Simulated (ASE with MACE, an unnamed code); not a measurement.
# Which site? a vacancy of Ru in (11-22) twin boundary in hcp Ru (72 atoms), part 2 of 3

At which site of (11-22) twin boundary in hcp Ru (72 atoms) does a vacancy of Ru cost least, and what about the site decides it?

unnamed code; Kohn-Sham DFT, PBE, PAW (set soft_2), plane waves.

The cell: 72 Ru. The cell is under 6 Å thick along one periodic direction.

So far. Step 2 (Single point at the start): The r.m.s. force at the start is 0.16 eV/Å. Step 3 (Relaxation): The relaxation converged after 4 steps, 0.263 eV below its start, with a largest force component of 0.021 eV/Å.

## Step 4: Single point at the relaxed geometry

The electronic structure is read at the final geometry, in a run of its own.

Input file input.yaml:

```yaml
crystal:
  lattice:
    - [9.40504, 0.0, 0.0]
    - [-4.70252, 5.06849, 0.0]
    - [0.0, 0.0, 21.16618]
  atoms:
    - { symbol: Ru, position: [0.14529, 0.28808, 0.0] }
    - { symbol: Ru, position: [0.3093, 0.78884, 1.0e-05] }
    - { symbol: Ru, position: [0.46836, 0.43437, 0.06] }
    - { symbol: Ru, position: [0.13268, 0.93443, 0.05996] }
    - { symbol: Ru, position: [0.2885, 0.57405, 0.11161] }
    - { symbol: Ru, position: [0.45206, 0.07399, 0.11186] }
    [... 60 atom lines left out ...]
    - { symbol: Ru, position: [0.57385, 0.14741, 0.66839] }
    - { symbol: Ru, position: [0.74067, 0.64786, 0.66841] }
    - { symbol: Ru, position: [0.89714, 0.29108, 0.61186] }
    - { symbol: Ru, position: [0.5607, 0.79102, 0.61162] }
    - { symbol: Ru, position: [0.71652, 0.43063, 0.55997] }
    - { symbol: Ru, position: [0.88084, 0.93069, 0.56] }
kpoints:
  mp_grid: { grid: [2, 3, 1] }
hamiltonian:
  xc: pbe
scf:
  occupations: { method: fermi_dirac, width: 0.1 }
output:
  forces: true
  stress: true
  populations: true
  dos:
    method: { smearing: { sigma: 0.08 } }
    de: 0.1
    projected:
      site_lists:
        Ru: [Ru]
        lower_grain: [0, 1, 2, 3, 4, 5, 6, 7, 8, 9, 10, 11, 12, 13, 14, 15, 16, 17, 18, 19, 36, 37, 38, 39, 40, 41, 42, 43, 44, 45, 46, 47, 48, 49, 50, 51, 52, 53, 54, 55]
        upper_grain: [20, 21, 22, 23, 24, 25, 26, 27, 28, 29, 30, 31, 32, 33, 34, 35, 56, 57, 58, 59, 60, 61, 62, 63, 64, 65, 66, 67, 68, 69, 70, 71]
  eigenvalues: true
  write_density: true
  write_potential: true
  volumetric_format: npy
```

The run is started by

```sh
$ dft run input.yaml --threads 6 --pin off --max-ram 102400MiB --backend cuda --events-out ev --progress --plain --runs-dir out
```

Numbers of over 12 decimals in the logs are rounded to 6 here.

The program printed:

```text
[...]
Warning: at least one further symmetry operation maps every atom of the structure, as the run holds it, onto an atom to within 2.36e-5 (fractional), and is not used: no operation is sought that the atoms, as the run holds them, miss by more than 2.00e-5, twice crystal.symmetry.tolerance (1.0e-5). [...]
[...]
GPU FFT provider: cuFFT
GPU libraries: cuBLAS 13.8.2, cuFFT 12.4.0, cuSOLVER 12.3.4
Crystal: 72 atoms, lattice volume = 1008.978 Å³
Basis set: ecut = 420 eV, 19757 PW (Γ), exchange–correlation on 128×96×288 points (8 copies of the dense FFT grid, shifted against one another)
Bands: 692, of which v1, the nominal top of the filled ones, is band 576 counted from 1 (575 counted from 0)
Symmetry: 4 space group operations
[...]
k-points: 4 of 6 (time reversal used)
[...]
GPU buffer pool allocated for 442368 grid points (all kernels)
[...]
SCF iter   1: F=—  HF=-423262.609821 eV  |F-HF|=—  |Δ(HF+E_count)|=         —  Δρ=8.22e-3  dr2=2.68e-1  ethr=1.77e-3  ⟨swp⟩=5.0  Hψ=8319  notcnv=0  defer=5
[...]
SCF iter   7: F=-423262.751615 eV  HF=-423262.751615 eV  |F-HF|=4.89e-9  |Δ(HF+E_count)|=   8.85e-9  Δρ=1.04e-6  dr2=1.10e-8  ethr=8.68e-12  ⟨swp⟩=13.0  Hψ=23620  notcnv=0
SCF 1 converged in 7 iterations: F = -423262.751615 eV  dr2 = 1.10e-8
[...]
SCF converged after 7 iterations
Free energy (F): -423262.751615 eV
[...]
Internal energy: -423260.683451 eV  (E = F + TS)
E sigma→0 (E₀):  -423261.717533 eV
Entropy (-TS):   -2.068164 eV (-28.724 meV/atom)
Fermi energy:    22.654081 eV
[...]
--- Forces (eV/Å), atoms counted from 1 ---
  atom   1  Ru    -0.01372367     0.01934752     0.00000000
  atom   2  Ru     0.00885655     0.02068294     0.00000000
  atom   3  Ru    -0.00751323    -0.01315361     0.01785086
  atom   4  Ru     0.01131584    -0.01028448     0.00702491
  atom   5  Ru    -0.00491840     0.00333993    -0.01627413
  atom   6  Ru     0.00281531     0.00138378    -0.00940466
  atom   7  Ru    -0.01300293    -0.00131521     0.00397292
  atom   8  Ru     0.01025257     0.00212323     0.00285566
  atom   9  Ru     0.00002485    -0.00236522     0.00079814
  atom  10  Ru     0.00168276    -0.00080816    -0.00044471
  atom  11  Ru    -0.00117840     0.00121307     0.00154681
  atom  12  Ru     0.00018716     0.00235306     0.00018842
  atom  13  Ru    -0.01051279    -0.00228931    -0.00363861
  atom  14  Ru     0.01282783     0.00110899    -0.00458925
[...]
atom  71  Ru    -0.01196261     0.01116010     0.00739733
  atom  72  Ru     0.00756262     0.01337381     0.01804234
  max |Σ_I F_I| component: 2.16e-6 eV/Å
--- Stress (GPa, compression-positive) ---
       -1.896214      -0.132963       0.000000
       -0.132963      -1.571723       0.000000
        0.000000       0.000000      -4.130430
  P = ⅓ Tr σ = -2.5328 GPa (-25.328 kbar)
--- Band table (eV) ---
[...]
--- Löwdin populations: 72 sites ---
  site symbol       q [e]
     0     Ru     15.9247
     1     Ru     15.9243
     2     Ru     15.9057
[...]
71     Ru     15.9057
  spilling = 0.005591 (of n_electrons = 1152.000000)
```

Elapsed: 7 s, on 1 × NVIDIA H100 80GB HBM3 with 6 threads of AMD EPYC 7R13 (Zen 3), shared host; peak memory 2.1 GiB; 14 s of CPU time.

That memory is the host's; the program planned 22 GiB on the GPU.

The program notes that the atoms just miss a symmetry operation.

Read from the output:

```yaml
free_energy: -423262.7516 eV
free_energy_per_atom: -5878.6493 eV/atom
scf_cycles: 7
pressure: -2.533 GPa
r_m_s_force_component: 0.00891 eV/Å
longest_force: 0.02496 eV/Å
fermi_energy: 22.65 eV
levels_partly_filled_by_over_2_per_cent: 90
spilling_of_the_projection: 0.005591
```

The mean of these charges, 0.089 e, is only the charge that the projection spills.

Löwdin charges by element and coordination (they lack the spilled electrons, 0.089 e an atom on average):

```
element  coordination  atoms  mean charge (e)  spread   least    most
     Ru           all     72           0.0895  0.0056  0.0753  0.0943
     Ru            11     16            0.094  3.0e-4  0.0937  0.0943
     Ru            12     56           0.0882  0.0058  0.0753   0.093
```

By region:

```
     region  atoms  mean length of the force (eV/Å)
lower grain     40                            0.014
upper grain     32                            0.012
```

States in the cell by windows of 1 eV, zero at the Fermi level; the larger projections on atomic orbitals stand beside the total:

```
from (eV)  to (eV)  total   Ru d  lower grain  upper grain  Ru s
      -14       -8    0.0    0.0          0.0          0.0   0.0
       -8       -7    2.3    0.0          1.2          1.0   2.2
       -7       -6   11.1    3.7          6.1          5.1   7.3
       -6       -5   96.8   78.6         52.8         43.9  17.5
       -5       -4   94.7   85.5         52.2         42.1   8.1
       -4       -3   86.9   81.0         48.1         38.0   4.5
       -3       -2  113.9  107.3         62.7         50.0   5.0
       -2       -1  106.5   97.8         58.5         45.7   5.9
       -1        0   66.5   61.5         36.3         28.4   3.2
        0        1   78.6   75.0         43.5         34.0   2.5
        1        2  102.7   97.2         56.1         45.6   4.5
        2        3   19.5    9.8          9.2          7.3   6.6
        3        4   19.2    6.4          8.7          7.0   9.2
```

The curve was stored every 0.10 eV, coarse against its broadening of 0.08 eV, so these counts are rough.

The stored curve holds about 579 of the 1152 electrons; the rest, give or take the few that broadening carries across the Fermi level, lie in deeper levels below its range.

The levels nearest the highest filled one (over half full), pooled over k-points and spins:

```
level less the highest filled one (eV)  occupation
                               -0.0241        1.14
                               -0.0241        1.14
                               -0.0223        1.13
                                -0.007        1.05
                               -0.0049        1.04
                                     0        1.02
                                0.0152       0.944
                                0.0152       0.944
                                0.0331       0.855
                                0.0331       0.855
                                0.0461       0.793
                                0.0741       0.663
```

Planar average of the electrostatic potential energy along the normal, with the Fermi level as zero, after a running mean with a triangular window 4 Å wide at its base:

```
height (Å)  potential energy (eV)
       0.0                 -13.17
       0.6                 -13.28
       1.2                 -13.84
       1.8                 -14.21
       2.4                 -14.39
       2.9                 -14.35
       3.7                 -14.33
       4.3                 -14.31
       4.9                 -14.36
       5.4                 -14.34
       6.0                 -14.34
       6.6                 -14.30
       7.2                 -14.34
       7.8                 -14.36
       8.4                 -14.36
       9.0                 -14.14
       9.6                 -13.69
      10.1                 -13.21
      10.9                 -13.18
      11.5                 -13.53
      12.1                 -14.06
      12.6                 -14.32
      13.2                 -14.38
      13.8                 -14.34
      14.4                 -14.31
      15.0                 -14.32
      15.6                 -14.35
      16.2                 -14.35
      16.8                 -14.33
      17.3                 -14.31
      18.1                 -14.34
      18.7                 -14.40
      19.3                 -14.27
      19.8                 -13.96
      20.4                 -13.39
      21.0                 -13.17
```

Electrostatic potential energy in the ca plane at fractional y = 0.431, with atoms of Ru within 0.2 Å of it. With pseudopotentials it is smooth inside the atoms' cores, unlike the true potential.

Ten even steps from '0' (-62 eV) to '9' (24 eV), each cell a mean:
```
99999999877999754799865689975579998789999999
99999998423699866899976799986689973248999999
99999997200589988999999999998899950027999999
99999998412699999999999999999999962138999999
99999999867899999866899986689999987679999999
68999999999999998400389840048999999999999998
57999878999999997200179710027999999998789997
68997313799999998400379830038999999973137998
89996101699999999855799975579999999961016999
99997313799999999999999999999999999973137999
99999767999999999999999999999999999997679999
99999999999999866899976799986689999999999999
99999999877999754799865689975579998789999999
99999998423699866899976799986689973248999999
99999997200589988999999999998899950027999999
99999998412699999999999999999999962138999999
99999999867899999866899986689999987679999999
68999999999999998400389840048999999999999998
57999878999999997200179710027999999998789997
68997313799999998400379830038999999973137998
89996101699999999855799975579999999961016999
99997313799999999999999999999999999973137999
99999767999999999999999999999999999997679999
99999999999999866899976799986689999999999999
```
Columns run along c (16.0 Å, from fractional 0.12 to 0.88 of the cell; values clipped at the 3rd and 97th percentile), rows up along a (9.4 Å). Atoms in or near the plane, at fractional coordinates: Ru at (0.44, 0.22), Ru at (0.56, 0.22), Ru at (0.44, 0.72), Ru at (0.56, 0.72).

Valence density in the ca plane at fractional y = 0.431, with atoms of Ru within 0.2 Å of it. It is the smooth field of the valence electrons, not physical close to the nuclei.

Values in units of 1e0 e/Å³, 13 rows by 16 columns, each cell a mean:
```
0.3 0.4 0.5 2.3 0.6 1.5 1.0 0.8 1.4 0.5 1.9 0.5 1.9 1.1 0.3 0.4
0.4 0.4 0.8 5.8 1.1 0.4 0.4 0.4 0.4 0.3 0.5 0.4 4.7 2.7 0.4 0.4
0.6 0.3 0.4 1.4 0.4 0.2 1.7 1.4 0.6 2.4 0.4 0.2 1.2 0.8 0.3 0.4
1.4 0.5 1.3 0.4 0.3 0.4 5.9 4.9 1.8 8.2 1.2 0.3 0.3 0.9 0.9 0.6
0.6 1.4 5.8 0.6 0.4 0.4 2.2 1.8 0.7 3.1 0.6 0.4 0.4 3.7 3.9 0.4
0.2 0.7 2.6 0.4 0.3 0.5 0.4 0.4 0.4 0.3 0.5 0.4 0.3 1.7 1.8 0.2
0.3 0.3 0.4 0.7 0.4 1.5 0.9 0.8 1.4 0.4 1.8 0.5 0.6 0.5 0.3 0.3
0.4 0.4 0.7 4.9 1.0 0.9 0.7 0.5 0.9 0.4 1.1 0.5 4.0 2.3 0.4 0.4
0.4 0.4 0.6 3.8 0.8 0.3 0.6 0.5 0.4 0.6 0.3 0.3 3.1 1.8 0.3 0.4
1.0 0.3 0.4 0.5 0.3 0.3 4.2 3.5 1.3 6.0 0.9 0.3 0.4 0.4 0.3 0.5
1.1 1.0 3.7 0.5 0.4 0.4 4.7 3.9 1.4 6.6 1.0 0.4 0.3 2.3 2.5 0.6
0.3 1.3 5.2 0.6 0.4 0.4 0.7 0.6 0.4 0.8 0.4 0.4 0.3 3.3 3.5 0.3
0.2 0.4 0.8 0.3 0.3 0.8 0.6 0.5 0.8 0.4 1.0 0.4 0.3 0.6 0.6 0.2
```
Columns run along c (16.0 Å, from fractional 0.12 to 0.88 of the cell), rows up along a (9.4 Å). Atoms in or near the plane, at fractional coordinates: Ru at (0.44, 0.22), Ru at (0.56, 0.22), Ru at (0.44, 0.72), Ru at (0.56, 0.72).

90 levels are partly filled, by over 2 % (on the run's k-points), as in a metal. Löwdin charges run from +0.08 to +0.09 e, about a mean that is the spilled charge alone. Among metals such projection charges depend strongly on the orbitals used and are no measure of ionicity. Within 0.4 eV of the Fermi level the largest share is Ru d (96 % of the projected weight).

## Step 5: Vacancy of Ru, site Ru4

The site has 11 bonded neighbours (Ru11) at 2.68 Å on average, in the lower grain. The change is made in the relaxed cell and the atoms are relaxed again.

Input file input.yaml:

```yaml
crystal:
  lattice:
    - [9.40504, 0.0, 0.0]
    - [-4.70252, 5.06849, 0.0]
    - [0.0, 0.0, 21.16618]
  atoms:
    - { symbol: Ru, position: [0.14529, 0.28808, 0.0] }
    - { symbol: Ru, position: [0.3093, 0.78884, 1.0e-05] }
    - { symbol: Ru, position: [0.46836, 0.43437, 0.06] }
    - { symbol: Ru, position: [0.2885, 0.57405, 0.11161] }
    - { symbol: Ru, position: [0.45206, 0.07399, 0.11186] }
    - { symbol: Ru, position: [0.10853, 0.71721, 0.16841] }
    - { symbol: Ru, position: [0.27535, 0.21766, 0.16839] }
    [... atom lines 8 to 71 left out ...]
kpoints:
  mp_grid: { grid: [2, 3, 1] }
hamiltonian:
  xc: pbe
scf:
  occupations: { method: fermi_dirac, width: 0.1 }
output:
  forces: true
  eigenvalues: true
relax:
  f_tol: 0.05
  max_steps: 90
```

The program printed:

```text
[...]
GPU FFT provider: cuFFT
GPU libraries: cuBLAS 13.8.2, cuFFT 12.4.0, cuSOLVER 12.3.4
Crystal: 71 atoms, lattice volume = 1008.978 Å³
Basis set: ecut = 420 eV, 19757 PW (Γ), exchange–correlation on 128×96×288 points (8 copies of the dense FFT grid, shifted against one another)
Bands: 682, of which v1, the nominal top of the filled ones, is band 568 counted from 1 (567 counted from 0)
Symmetry: 1 space group operations
[...]
k-points: 4 of 6 (time reversal used)
[...]
GPU buffer pool allocated for 442368 grid points (all kernels)
[...]
SCF iter   1: F=—  HF=-417381.438708 eV  |F-HF|=—  |Δ(HF+E_count)|=         —  Δρ=9.15e-3  dr2=3.75e0  ethr=1.77e-3  ⟨swp⟩=5.0  Hψ=8341  notcnv=0  defer=17
[...]
SCF iter   5: F=—  HF=-417381.532307 eV  |F-HF|=—  |Δ(HF+E_count)|=   1.68e-4  Δρ=7.64e-5  dr2=5.34e-4  ethr=5.73e-7  ⟨swp⟩=2.0  Hψ=3508  notcnv=0  defer=21
SCF iter   6: F=-417381.532275 eV  HF=-417381.532289 eV  |F-HF|=1.43e-5  |Δ(HF+E_count)|=   1.77e-5  Δρ=2.34e-5  dr2=1.71e-5  ethr=5.50e-9  ⟨swp⟩=7.0  Hψ=10363  notcnv=0
SCF 1 converged in 6 iterations: F = -417381.532275 eV  dr2 = 1.71e-5
[...]
relax step   1: F+E_penalty+E_count = -417381.53227499 eV  Δ(F+E_penalty+E_count) = +0.000e0 eV  max|allowed force component| = 6.193e-1 eV/Å  Δτ_max = 0.0000 Å  (6 SCF iters, dr2 threshold 6.25e-5 eV, accepted)
[...]
relax step   2: F+E_penalty+E_count = -417381.67582270 eV  Δ(F+E_penalty+E_count) = -1.435e-1 eV  max|allowed force component| = 2.679e-1 eV/Å  Δτ_max = 0.1347 Å  (6 SCF iters, dr2 threshold 2.40e-5 eV, accepted)
[...]
relax step   3: F+E_penalty+E_count = -417381.70656521 eV  Δ(F+E_penalty+E_count) = -3.074e-2 eV  max|allowed force component| = 4.806e-2 eV/Å  Δτ_max = 0.0268 Å  (6 SCF iters, dr2 threshold 4.48e-6 eV, accepted)
[...]
relax step   4: F+E_penalty+E_count = -417381.70656640 eV  Δ(F+E_penalty+E_count) = -1.187e-6 eV  max|allowed force component| = 4.806e-2 eV/Å  Δτ_max = 0.0000 Å  (6 SCF iters, accepted)
SCF converged after 6 iterations
Free energy (F): -417381.706566 eV
[...]
Internal energy: -417379.603624 eV  (E = F + TS)
E sigma→0 (E₀):  -417380.655095 eV
Entropy (-TS):   -2.102942 eV (-29.619 meV/atom)
Fermi energy:    22.264798 eV
[...]
Σ components = -417381.706566   (vs F -417381.706566, Δ=0.00e0)
--- Forces (eV/Å), atoms counted from 1 ---
  atom   1  Ru     0.02284744    -0.00261342     0.00657782
  atom   2  Ru     0.00456952     0.00600692     0.01091344
  atom   3  Ru    -0.00235943    -0.00334749     0.04805886
  atom   4  Ru     0.03539146     0.03016465     0.00888570
[...]
atom  71  Ru     0.00727485    -0.00006959    -0.00666287
  max |Σ_I F_I| component: 8.06e-7 eV/Å
--- Band table (eV) ---
[...]
--- Relaxed structure (4 steps of the walk, 4 accepted, 0 SCFs on fresh bases) ---
  F+E_penalty+E_count = -417381.70656640 eV   max|allowed force component| = 4.806e-2 eV/Å
  atoms:
    - { symbol: Ru, position: [0.143294, 0.282565, 0.000209704] }
    - { symbol: Ru, position: [0.310514, 0.788800, -0.00109308] }
    - { symbol: Ru, position: [0.454324, 0.419084, 0.058058] }
    - { symbol: Ru, position: [0.286476, 0.575734, 0.110587] }
[...]
- { symbol: Ru, position: [0.881281, 0.931095, 0.560120] }
```

The job ended after 11 s (1 × NVIDIA H100 80GB HBM3 with 6 threads; peak memory 1.6 GiB).

That memory is the host's; the program planned 22.2 GiB on the GPU.

The relaxation converged after 4 steps, 0.174 eV below its start, with a largest force component of 0.048 eV/Å.

The surroundings of the place of the removed atom, after relaxation: 11 atoms, nearest first, with positions taken from that point. Atoms keep their numbers of the cell before the removal, where the removed atom was number 4.

```
atom      x      y      z  distance (Å)  bonds
Ru22   0.04   0.00  -2.43          2.43     10
 Ru3   0.75   2.46  -0.04          2.57     10
 Ru7   0.76  -1.10   2.24          2.61     11
Ru41  -1.53  -1.82   1.08          2.61     11
Ru39   0.78  -2.50   0.01          2.62     10
 Ru1  -1.54   1.76  -1.27          2.66     11
Ru42  -2.35   0.72   1.08          2.69     11
 Ru8  -0.01   1.44   2.29          2.70     11
 Ru6   2.36   0.73   1.10          2.70     11
Ru38  -2.35  -0.75  -1.26          2.77     11
 Ru2   2.36  -0.74  -1.29          2.79     11
```

The column of bonds counts only the pairs Ru-Ru within 3.18 Å; other neighbours, such as metal atoms beside each other in a compound, aren't counted, and periodic images can show an atom twice.

The largest move is 0.12 Å, by Ru22.

## Step 6: Vacancy of Ru, site Ru48

The site has 12 bonded neighbours (Ru12) at 2.70 Å on average, in the lower grain. 

Input and log are left out; they have the form of those shown for this kind of step.

It took 12 s on 1 × NVIDIA H100 80GB HBM3 with 6 threads of AMD EPYC 7R13 (Zen 3), shared host; peak memory 1.6 GiB.

That memory is the host's; the program planned 22.2 GiB on the GPU.

The relaxation converged after 4 steps, 0.108 eV below its start, with a largest force component of 0.037 eV/Å.

The surroundings of the place of the removed atom, after relaxation: 12 atoms, nearest first, with positions taken from that point. Atoms keep their numbers of the cell before the removal, where the removed atom was number 48.

```
atom      x      y      z  distance (Å)  bonds
Ru47   0.75  -2.50   0.02          2.61     11
Ru49  -1.53  -1.80   1.13          2.62     11
Ru11   0.76   2.51  -0.02          2.62     11
Ru45  -1.53   1.78  -1.18          2.63     11
 Ru7   0.76   1.08  -2.28          2.64     11
Ru51   0.79  -1.10   2.31          2.68     11
Ru14   2.34   0.73   1.13          2.70     11
Ru50  -2.35   0.73   1.12          2.71     11
Ru46  -2.34  -0.75  -1.17          2.72     11
Ru10   2.34  -0.75  -1.18          2.73     11
Ru44  -0.01  -1.47  -2.30          2.73     11
Ru16  -0.01   1.45   2.34          2.75     11
```

The column of bonds counts only the pairs Ru-Ru within 3.18 Å; other neighbours, such as metal atoms beside each other in a compound, aren't counted, and periodic images can show an atom twice.

The largest move is 0.06 Å, by Ru47.

## Step 7: Vacancy of Ru, site Ru31

The site has 12 bonded neighbours (Ru12) at 2.69 Å on average, in the upper grain. 

Input and log are left out; they have the form of those shown for this kind of step.

Run time: 13 s. Hardware: 1 × NVIDIA H100 80GB HBM3 with 6 threads of AMD EPYC 7R13 (Zen 3), shared host; peak memory 1.6 GiB.

That memory is the host's; the program planned 22.2 GiB on the GPU.

The relaxation converged after 4 steps, 0.139 eV below its start, with a largest force component of 0.020 eV/Å.

[end of part 2 of 3]

[Logs are printed without paths, hosts, clocks, repeated set-up lines and the standing remarks that a program may print on its own settings, such as how far it seeks lower states.]

[Hosts, paths, dates, database ids (printed as entryN), source tags and the programs' standing remarks are cut or masked in the printed files.]
